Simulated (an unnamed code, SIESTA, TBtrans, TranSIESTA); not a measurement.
## Green-function transport: Pt(111) with the stacking steps - - - -

A study of how the conductance of Pt(111) with the stacking steps - - - - changes with the level of theory. The current runs along the third cell vector; the first and last atoms are layers of the leads.

Calculated with SIESTA 5.4.2, TranSIESTA 5.4.2, TBtrans 5.4.2 and the unnamed code; PBE, numerical atomic orbitals (DZP), PseudoDojo norm-conserving files converted to PSML; other levels are named step by step, in the first sound run; inputs show where later runs differ.

### Step 1. The structure

The cell holds 17 atoms: 17 Pt. Cell: a = 2.807 Å, b = 2.807 Å, c = 38.965 Å, α = 90.0°, β = 90.0°, γ = 60.0°. Regions: left electrode layer, 3 atoms (3 Pt); scattering region, 11 atoms (11 Pt); right electrode layer, 3 atoms (3 Pt). The structure's axis is c.

Coordinates:

```cif
data_structure
_symmetry_space_group_name_H-M 'P 1'
_symmetry_Int_Tables_number 1
_cell_length_a 2.8072
_cell_length_b 2.8072
_cell_length_c 38.9654
_cell_angle_alpha 90.000
_cell_angle_beta 90.000
_cell_angle_gamma 60.000
_cell_volume 265.93
loop_
_atom_site_label
_atom_site_type_symbol
_atom_site_fract_x
_atom_site_fract_y
_atom_site_fract_z
_atom_site_occupancy
Pt1 Pt 0.00000 0.00000 0.02941 1
Pt2 Pt 0.33333 0.33333 0.08824 1
Pt3 Pt 0.66667 0.66667 0.14706 1
Pt4 Pt 0.00000 0.00000 0.20588 1
Pt5 Pt 0.33333 0.33333 0.26471 1
Pt6 Pt 0.66667 0.66667 0.32353 1
Pt7 Pt 0.33333 0.33333 0.38235 1
Pt8 Pt 0.00000 0.00000 0.44118 1
Pt9 Pt 0.66667 0.66667 0.50000 1
Pt10 Pt 0.33333 0.33333 0.55882 1
Pt11 Pt 0.66667 0.66667 0.61765 1
Pt12 Pt 0.00000 0.00000 0.67647 1
Pt13 Pt 0.33333 0.33333 0.73529 1
Pt14 Pt 0.66667 0.66667 0.79412 1
Pt15 Pt 0.00000 0.00000 0.85294 1
Pt16 Pt 0.33333 0.33333 0.91176 1
Pt17 Pt 0.66667 0.66667 0.97059 1
```

### Step 2. Bulk run of the lead

The half-infinite leads enter through self-energies, which come from the Hamiltonian of one bulk principal layer. This run also gives the lead's Fermi level, to which the junction is matched.

File ELEC.fdf:

```
SystemLabel ELEC
NumberOfAtoms 3
NumberOfSpecies 1
%block ChemicalSpeciesLabel
  1 78 Pt
%endblock ChemicalSpeciesLabel
LatticeConstant 1.0 Ang
%block LatticeVectors
  2.807214 0.000000 0.000000
  1.403607 2.431119 0.000000
  0.000000 0.000000 6.876242
%endblock LatticeVectors
AtomicCoordinatesFormat Ang
%block AtomicCoordinatesAndAtomicSpecies
  0.000000 0.000000 1.146040 1
  1.403607 0.810373 3.438121 1
  2.807214 1.620746 5.730201 1
%endblock AtomicCoordinatesAndAtomicSpecies
XC.Functional GGA
XC.Authors PBE
PAO.BasisSize DZP
PAO.EnergyShift 0.01 Ry
PAO.SplitNorm 0.15
Mesh.Cutoff 300 Ry
ElectronicTemperature 300 K
Spin non-polarized
MaxSCFIterations 200
SCF.MustConverge true
SCF.DM.Tolerance 0.0001
SCF.H.Tolerance 0.001 eV
SCF.Mixer.Method Pulay
SCF.Mixer.Weight 0.05
SCF.Mixer.History 10
WriteMullikenPop 1
%block kgrid.MonkhorstPack
  10 0 0 0.0
  0 10 0 0.0
  0 0 14 0.0
%endblock kgrid.MonkhorstPack
Diag.ParallelOverK true
TS.HS.Save true
TS.DE.Save true
```

Command:

```
> OMP_NUM_THREADS=1 mpirun -n 4 siesta ELEC.fdf > dzp.lead.out
```

What it wrote:

```text
[set-up: chosen lines alone; mixer, timer, moment and ruler lines and repeats of a warning are left out throughout]
                           *  WELCOME TO SIESTA  *
reinit: Reading from file ELEC.fdf
reinit: System Label: ELEC
Semicore shell(s) with  8 electrons included in the valence for Pt
%block PAO.Basis                 # Define Basis set
# WARNING: This information might be incomplete!
Pt                    5                    # Species label, number of l-shells
 n=5   0   1                         # n, l, Nzeta
   2.496
   1.000
 n=6   0   2                         # n, l, Nzeta
   6.393      4.658
   1.000      1.000
 n=5   1   1                         # n, l, Nzeta
   2.949
   1.000
 n=6   1   1                         # n, l, Nzeta
   6.393
   1.000
 n=5   2   2                         # n, l, Nzeta
   4.859      3.270
   1.000      1.000
%endblock PAO.Basis
siesta: System type = bulk
initatomlists: Number of atoms, orbitals, and projectors:      3    57    96
redata: Spin configuration                          = none
redata: Mesh Cutoff                                 =   300.0000 Ry
redata: Max. number of SCF Iter                     =      200
Total number of electrons:    54.000000
siesta: k-grid: Number of k-points = 760
Attempting to read DM from file... Failed...
InitMesh: MESH = 30 x 30 x 72 = 64800
InitMesh: Mesh cutoff (required, used) =   300.000   303.015 Ry
[...]
iscf     Eharris(eV)        E_KS(eV)     FreeEng(eV)     dDmax    Ef(eV) dHmax(eV)
   scf:    1   -10639.025993   -10650.736372   -10650.747019  1.023445  0.455549  9.499371
   scf:    2   -10653.330022   -10652.052214   -10652.062899  0.077589  0.201280  8.519301
   scf:    3   -10659.811767   -10657.428027   -10657.440196  0.589295 -2.031822  0.131422
   scf:    4   -10657.430746   -10657.431463   -10657.443515  0.017671 -1.957826  0.176178
   scf:    5   -10657.433207   -10657.432494   -10657.444636  0.011340 -2.027985  0.036030
   scf:    6   -10657.432469   -10657.432482   -10657.444622  0.000688 -2.023915  0.042425
   scf:    7   -10657.432508   -10657.432509   -10657.444699  0.002559 -2.039741  0.004994
   scf:    8   -10657.432510   -10657.432509   -10657.444699  0.000017 -2.039779  0.004961
   scf:    9   -10657.432507   -10657.432509   -10657.444700  0.000347 -2.042224  0.000069
mix: Pulay -- inversion failed, > SVD [rank/size] 4 / 8
   scf:   10   -10657.432509   -10657.432509   -10657.444700  0.000005 -2.042193  0.000004
SCF Convergence by DM+H criterion
max |DM_out - DM_in|         :     0.0000048059
max |H_out - H_in|      (eV) :     0.0000035567
SCF cycle converged after 10 iterations
[...]
siesta: E_KS(eV) =           -10657.4325
[...]
Max    0.000008    constrained
[...]
siesta: Final energy (eV):
siesta:  Band Struct. =   -1751.852910
siesta:       Kinetic =    3038.155146
siesta:       Hartree =    1595.820461
siesta:         Edftu =       0.000000
siesta:       Eso     =       0.000000
siesta:    Ext. field =       0.000000
siesta:         Exch. =   -1821.012935
siesta:         Corr. =    -117.728332
siesta:     Bulk bias =       0.000000
siesta:   Exch.-corr. =   -1938.741267
siesta:  Ion-electron =   -6591.899805
siesta:       Ion-ion =   -6760.767043
siesta:       Ekinion =       0.000000
siesta: D3 dispersion =       0.000000
siesta:         Total =  -10657.432509
siesta:         Fermi =      -2.042193
[...]
WARNING: BASIS_ENTHALPY and BASIS_HARRIS_ENTHALPY files are deprecated. They will be removed in future releases.
[...]
Mulliken Atomic Populations:
Atom #   charge [q] valence [e]  Species
     1     0.000000   18.000000  Pt
     2    -0.000000   18.000000  Pt
     3     0.000000   18.000000  Pt
--------------------
 Total     0.000000
[...]
Job completed
Job completed
```

Elapsed: 9.6 s, on 4 MPI ranks of Arm Neoverse V1, shared host; peak memory 0.65 GiB.

Numbers from this step:

| Item | Value |
| --- | --- |
| free energy | -10657.4447 eV |
| Fermi energy | -2.042 eV |
| orbitals | 57 |
| largest coupling past the next principal layer | 0 eV |

SIESTA lists orbital radii in bohr. The longest on the lead's atoms, 6.39 bohr, is 3.38 Å, so two such orbitals overlap up to 6.77 Å; the nearest atoms of layers two apart are 9.31 Å apart. The projectors of the pseudopotentials let the Hamiltonian reach a little farther than the overlap.

A principal layer may touch only the next one. The stored Hamiltonian has no element past the next layer.

### Step 3. Self-consistent junction, 0 V, case PBE, DZP

This step: PBE, numerical atomic orbitals (DZP), PseudoDojo norm-conserving files converted to PSML; open system by non-equilibrium Green functions (TranSIESTA 5.4.2).

The scattering region is made self-consistent with the leads attached; the density comes from a contour in the complex plane, and the charge is free to flow in or out.

File DEV.fdf:

```
SystemLabel DEV
NumberOfAtoms 17
NumberOfSpecies 1
%block ChemicalSpeciesLabel
  1 78 Pt
%endblock ChemicalSpeciesLabel
LatticeConstant 1.0 Ang
%block LatticeVectors
  2.807214 0.000000 0.000000
  1.403607 2.431119 0.000000
  0.000000 0.000000 38.965370
%endblock LatticeVectors
AtomicCoordinatesFormat Ang
%block AtomicCoordinatesAndAtomicSpecies
  0.000000 0.000000 1.146040 1
  1.403607 0.810373 3.438121 1
  2.807214 1.620746 5.730201 1
  0.000000 0.000000 8.022282 1
  1.403607 0.810373 10.314363 1
  2.807214 1.620746 12.606443 1
  1.403607 0.810373 14.898524 1
  0.000000 0.000000 17.190604 1
  2.807214 1.620746 19.482685 1
  1.403607 0.810373 21.774765 1
  2.807214 1.620746 24.066846 1
  0.000000 0.000000 26.358927 1
  1.403607 0.810373 28.651007 1
  2.807214 1.620746 30.943088 1
  0.000000 0.000000 33.235168 1
  1.403607 0.810373 35.527249 1
  2.807214 1.620746 37.819329 1
%endblock AtomicCoordinatesAndAtomicSpecies
XC.Functional GGA
XC.Authors PBE
PAO.BasisSize DZP
PAO.EnergyShift 0.01 Ry
PAO.SplitNorm 0.15
Mesh.Cutoff 300 Ry
ElectronicTemperature 300 K
Spin non-polarized
MaxSCFIterations 200
SCF.MustConverge true
SCF.DM.Tolerance 0.002
SCF.H.Tolerance 0.03 eV
TS.SCF.DM.Tolerance 0.0001
TS.SCF.H.Tolerance 2.205e-04 Ry
SCF.Mixer.Method Pulay
SCF.Mixer.Weight 0.05
SCF.Mixer.History 10
WriteMullikenPop 1
%block kgrid.MonkhorstPack
  10 0 0 0.0
  0 10 0 0.0
  0 0 2 0.0
%endblock kgrid.MonkhorstPack
%block TS.Elecs
  Left
  Right
%endblock TS.Elecs
%block TS.Elec.Left
  HS ELEC.TSHS
  DM-init bulk
  chemical-potential Left
  semi-inf-direction -A3
  electrode-position 1
  bulk true
  Eta 0.0001 eV
  Out-of-core true
  tbt.Out-of-core false
%endblock TS.Elec.Left
%block TS.Elec.Right
  HS ELEC.TSHS
  DM-init bulk
  chemical-potential Right
  semi-inf-direction +A3
  electrode-position end -1
  bulk true
  Eta 0.0001 eV
  Out-of-core true
  tbt.Out-of-core false
%endblock TS.Elec.Right
%block TS.ChemPots
  Left
  Right
%endblock TS.ChemPots
%block TS.ChemPot.Left
  mu V/2
  contour.eq
    begin
      C-Left
      T-Left
    end
%endblock TS.ChemPot.Left
%block TS.Contour.C-Left
  part circle
  from -120.0 eV + V/2 to -10 kT + V/2
  points 40
  method g-legendre
%endblock TS.Contour.C-Left
%block TS.Contour.T-Left
  part tail
  from prev to inf
  points 10
  method g-fermi
%endblock TS.Contour.T-Left
%block TS.ChemPot.Right
  mu -V/2
  contour.eq
    begin
      C-Right
      T-Right
    end
%endblock TS.ChemPot.Right
%block TS.Contour.C-Right
  part circle
  from -120.0 eV - V/2 to -10 kT - V/2
  points 40
  method g-legendre
%endblock TS.Contour.C-Right
%block TS.Contour.T-Right
  part tail
  from prev to inf
  points 10
  method g-fermi
%endblock TS.Contour.T-Right
TS.Elecs.Neglect.Principal true
TS.Contours.Eq.Pole 2.5 eV
%block TS.Contours.nEq
  neq
%endblock TS.Contours.nEq
%block TS.Contour.nEq.neq
  part line
  from -|V|/2 - 5 kT to |V|/2 + 5 kT
  delta 0.02 eV
  method mid-rule
%endblock TS.Contour.nEq.neq
Diag.ParallelOverK true
SaveElectrostaticPotential true
DM.UseSaveDM true
SolutionMethod transiesta
TS.Voltage 0 eV
TS.SCF.dQ.Converge false
TS.Contours.nEq.Eta 0.005 eV
```

Command:

```
> OMP_NUM_THREADS=1 mpirun -n 4 siesta DEV.fdf > dzp.scf0.out
```

What it wrote:

```text
[set-up: chosen lines alone; mixer, timer, moment and ruler lines and repeats of a warning are left out throughout]
                           *  WELCOME TO SIESTA  *
reinit: Reading from file DEV.fdf
reinit: System Label: DEV
Semicore shell(s) with  8 electrons included in the valence for Pt
# WARNING: This information might be incomplete!
siesta: System type = bulk
initatomlists: Number of atoms, orbitals, and projectors:     17   323   544
redata: Spin configuration                          = none
redata: Mesh Cutoff                                 =   300.0000 Ry
redata: Max. number of SCF Iter                     =      200
Total number of electrons:   306.000000
siesta: k-grid: Number of k-points = 116
Electrode: Left has very few k-points in the semi-infinite direction, at least 20 is recommended.
ts: Voltage                                         =    0.0000 Volts
ts: Electronic temperature                          =  300.000000 K
ts: Solution method                                 =    BTD
ts:           >> Electrodes <<
ts: >> Left
ts:   Semi-infinite direction for electrode         = negative wrt. E3
ts:   Chemical shift                                =    0.000000 eV
ts:   Electronic temperature                        =  300.000000 K
ts:   Bulk H, S in electrode region                 =    T
ts: >> Right
ts:   Semi-infinite direction for electrode         = positive wrt. E3
ts:   Chemical shift                                =    0.000000 eV
ts:   Electronic temperature                        =  300.000000 K
ts:   Bulk H, S in electrode region                 =    T
ts:            >> Residual contour <<
ts:    Number of poles                              =   16
ts:          >> Equilibrium contour <<
 Left principal cell is perfect!
 Right principal cell is perfect!
Attempting to read DM, EDM from TSDE file... Failed...
Attempting to read DM from file... Failed...
transiesta: Initialization run using siesta
InitMesh: MESH = 30 x 30 x 432 = 388800
InitMesh: Mesh cutoff (required, used) =   300.000   339.713 Ry
[...]
iscf     Eharris(eV)        E_KS(eV)     FreeEng(eV)     dDmax    Ef(eV) dHmax(eV)
   scf:    1   -60288.043609   -60354.197060   -60354.257957  1.024314  0.457898 13.641075
   scf:    2   -60355.923735   -60357.391585   -60357.454559  0.079440  0.054511 38.237262
   scf:    3   -59649.526998   -60144.565886   -60144.636452  0.161949  0.188234303.343922
   scf:    4   -60174.545815   -60163.264966   -60163.333437  0.117555 -0.367229298.079926
   scf:    5   -60405.138016   -60378.085471   -60378.151752  0.301634 -1.943444 41.664373
   scf:    6   -60380.860105   -60387.344896   -60387.415615  0.191836 -3.098928 32.317352
   scf:    7   -60390.817354   -60391.482688   -60391.553759  0.022875 -3.205806  5.619512
   scf:    8   -60391.595986   -60391.791347   -60391.862665  0.015978 -3.230433  8.125893
   scf:    9   -60391.686198   -60391.947945   -60392.019203  0.005588 -3.211328  4.673853
   scf:   10   -60391.907170   -60391.934870   -60392.006099  0.003104 -3.196810  5.597102
   scf:   11   -60392.027722   -60391.994462   -60392.065857  0.001967 -3.209924  2.355257
   scf:   12   -60392.003973   -60392.003223   -60392.074607  0.000751 -3.211076  1.180571
   scf:   13   -60391.987973   -60391.998758   -60392.070392  0.001872 -3.222826  2.130440
   scf:   14   -60392.014694   -60392.008320   -60392.080662  0.002816 -3.267354  1.000299
   scf:   15   -60392.010343   -60392.010592   -60392.083541  0.002928 -3.304241  0.057807
   scf:   16   -60392.010805   -60392.010718   -60392.083588  0.000385 -3.299469  0.133647
   scf:   17   -60392.010650   -60392.010693   -60392.083609  0.000185 -3.302756  0.060160
   scf:   18   -60392.010770   -60392.010737   -60392.083625  0.000166 -3.301251  0.099323
   scf:   19   -60392.010991   -60392.010876   -60392.083716  0.000446 -3.300440  0.033044
   scf:   20   -60392.010910   -60392.010899   -60392.083720  0.000244 -3.300667  0.074372
   scf:   21   -60392.010918   -60392.010912   -60392.083735  0.000115 -3.301066  0.034048
   scf:   22   -60392.010874   -60392.010897   -60392.083741  0.000242 -3.303591  0.019616
SCF Convergence by DM+H criterion
max |DM_out - DM_in|         :     0.0002415248
max |H_out - H_in|      (eV) :     0.0196162594
SCF cycle converged after 22 iterations
[...]
*  WELCOME TO TRANSIESTA  *
[...]
transiesta: Initializing bulk DM in electrodes.
[...]
transiesta: Charge distribution, target =    306.00000
Total charge                  [Q]  :    305.99969
Device                        [D]  :    197.52327
Left                          [E1] :    53.52241
Left                 / device [C1] :     0.47771
Right                         [E2] :    53.52241
Right                / device [C2] :     0.47630
Other                         [O]  :      0.47759
Excess charge                [dQ]  : -3.08685E-04
ts-q:         D        E1        C1        E2        C2         dQ
ts-q:   197.155    53.522     0.480    53.522     0.470 -0.372E+00
[...]
iscf     Eharris(eV)        E_KS(eV)     FreeEng(eV)     dDmax    Ef(eV) dHmax(eV)
[... further lines left out ...]
ts-q:   197.751    53.522     0.480    53.522     0.481  0.235E+00
ts-scf:    6   -67754.698186   -67753.799713   -67753.799713  0.006387 -3.303591 15.636588
ts-q:   197.673    53.522     0.479    53.522     0.481  0.156E+00
ts-scf:    7   -67754.305698   -67753.944251   -67753.944251  0.003294 -3.303591 10.299059
ts-q:   197.499    53.522     0.478    53.522     0.477 -0.223E-01
ts-scf:    8   -67752.855980   -67753.747490   -67753.747490  0.007464 -3.303591  1.593438
ts-q:   197.582    53.522     0.480    53.522     0.479  0.626E-01
ts-scf:    9   -67754.008046   -67753.945017   -67753.945017  0.003651 -3.303591  4.116584
ts-q:   197.537    53.522     0.479    53.522     0.478  0.160E-01
ts-scf:   10   -67753.708769   -67753.856095   -67753.856095  0.001972 -3.303591  1.044186
ts-q:   197.519    53.522     0.478    53.522     0.477 -0.221E-02
ts-scf:   11   -67753.735786   -67753.809812   -67753.809812  0.000710 -3.303591  0.148937
ts-q:   197.519    53.522     0.478    53.522     0.477 -0.269E-02
ts-scf:   12   -67753.814907   -67753.812683   -67753.812683  0.000118 -3.303591  0.170290
ts-q:   197.522    53.522     0.478    53.522     0.477 -0.305E-04
ts-scf:   13   -67753.884468   -67753.846935   -67753.846935  0.000473 -3.303591  0.007112
ts-q:   197.522    53.522     0.478    53.522     0.477 -0.261E-04
ts-scf:   14   -67753.862368   -67753.854649   -67753.854649  0.000123 -3.303591  0.008676
ts-q:   197.522    53.522     0.478    53.522     0.477  0.447E-04
ts-scf:   15   -67753.863783   -67753.859171   -67753.859171  0.000039 -3.303591  0.005843
ts-q:   197.522    53.522     0.478    53.522     0.477  0.779E-04
ts-scf:   16   -67753.851836   -67753.855483   -67753.855483  0.000135 -3.303591  0.005697
ts-q:   197.522    53.522     0.478    53.522     0.477  0.873E-04
ts-scf:   17   -67753.860931   -67753.858201   -67753.858201  0.000033 -3.303591  0.002902
SCF Convergence by DM+H criterion
max |DM_out - DM_in|         :     0.0000331022
max |H_out - H_in|      (eV) :     0.0029015688
     Q(TS) - Q(dev)          :     0.0000872717
SCF cycle converged after 17 iterations
[...]
siesta: E_KS(eV) =           -60392.0368
[...]
Max    0.250707    constrained
[...]
Max    0.157864    constrained
[...]
transiesta: Charge distribution, target =    306.00000
Total charge                  [Q]  :    306.00009
Device                        [D]  :    197.52190
Left                          [E1] :    53.52241
Left                 / device [C1] :     0.47842
Right                         [E2] :    53.52241
Right                / device [C2] :     0.47736
Other                         [O]  :      0.47759
Excess charge                [dQ]  :  8.72717E-05
[...]
siesta: Final energy (eV):
siesta:  Band Struct. =  -10312.798132
siesta:       Kinetic =   17217.038375
siesta:       Hartree =    8657.514757
siesta:         Edftu =       0.000000
siesta:       Eso     =       0.000000
siesta:    Ext. field =       0.000000
siesta:         Exch. =  -10319.195989
siesta:         Corr. =    -667.126896
siesta:     Bulk bias =       0.000000
siesta:   Exch.-corr. =  -10986.322885
siesta:  Ion-electron =  -36969.463744
siesta:       Ion-ion =  -38310.803258
siesta:       Ekinion =       0.000000
siesta: D3 dispersion =       0.000000
siesta:         Total =  -60392.036755
ts:         E-dN  =       0.000000
ts:     Band Stru =   -6674.593686
ts:       Kinetic =   11147.807794
ts:      Ion-elec =  -38262.054609
ts:         Total =  -67753.858201
siesta:         Fermi =      -3.303591
siesta: Atomic forces (eV/Ang):
siesta:      1   -0.000000   -0.000000   -0.000070
siesta:      2    0.000000    0.000000   -0.000689
siesta:      3   -0.000005   -0.000003    0.250707
siesta:      4   -0.000002   -0.000001   -0.014130
siesta:      5    0.000001    0.000001   -0.135875
siesta:      6    0.000005    0.000004   -0.000603
siesta:      7    0.000003    0.000001    0.153623
siesta:      8    0.000000    0.000000   -0.010367
siesta:      9   -0.000003   -0.000002   -0.157864
siesta:     10   -0.000005   -0.000004    0.014751
siesta:     11   -0.000001   -0.000001    0.147788
siesta:     12    0.000003    0.000002   -0.008998
siesta:     13   -0.000001   -0.000001   -0.016713
siesta:     14    0.000005    0.000003    0.022106
siesta:     15    0.000001    0.000000   -0.241305
siesta:     16   -0.000000    0.000000   -0.001545
siesta:     17    0.000000    0.000000    0.000068
siesta: ----------------------------------------
siesta:    Tot    0.000000   -0.000000    0.000883
[...]
WARNING: BASIS_ENTHALPY and BASIS_HARRIS_ENTHALPY files are deprecated. They will be removed in future releases.
[...]
Mulliken Atomic Populations:
Atom #   charge [q] valence [e]  Species
     1     0.000000   18.000000  Pt
     2     0.000007   17.999993  Pt
     3    -0.000418   18.000418  Pt
     4     0.000241   17.999759  Pt
     5     0.005929   17.994071  Pt
     6    -0.011360   18.011360  Pt
     7     0.005726   17.994274  Pt
     8    -0.000284   18.000284  Pt
     9     0.005701   17.994299  Pt
    10    -0.011341   18.011341  Pt
    11     0.005799   17.994201  Pt
    12    -0.000119   18.000119  Pt
    13    -0.000036   18.000036  Pt
    14    -0.000050   18.000050  Pt
    15     0.000116   17.999884  Pt
    16    -0.000000   18.000000  Pt
    17     0.000000   18.000000  Pt
--------------------
 Total    -0.000087
[...]
Job completed
Job completed
```

It took 3.1 min on 4 MPI ranks; peak memory 0.95 GiB.

Numbers from this step:

```
orbitals                         : 323
excess charge of the open region : 8.73e-5 e
```

The open region is not held to a fixed charge; it ends 8.7e-5 electron over neutrality, which is small.

(Part 1 of 4 ends here.)

[Logs are printed without paths, hosts, clocks, repeated set-up lines and the standing remarks that a program may print on its own settings, such as how far it seeks lower states.]

[Hosts, paths, dates, database ids (printed as entryN), source tags and the programs' standing remarks are cut or masked in the printed files.]

[The hand estimate by Mott's formula is printed only where it lies within 25 % of the full integral.]
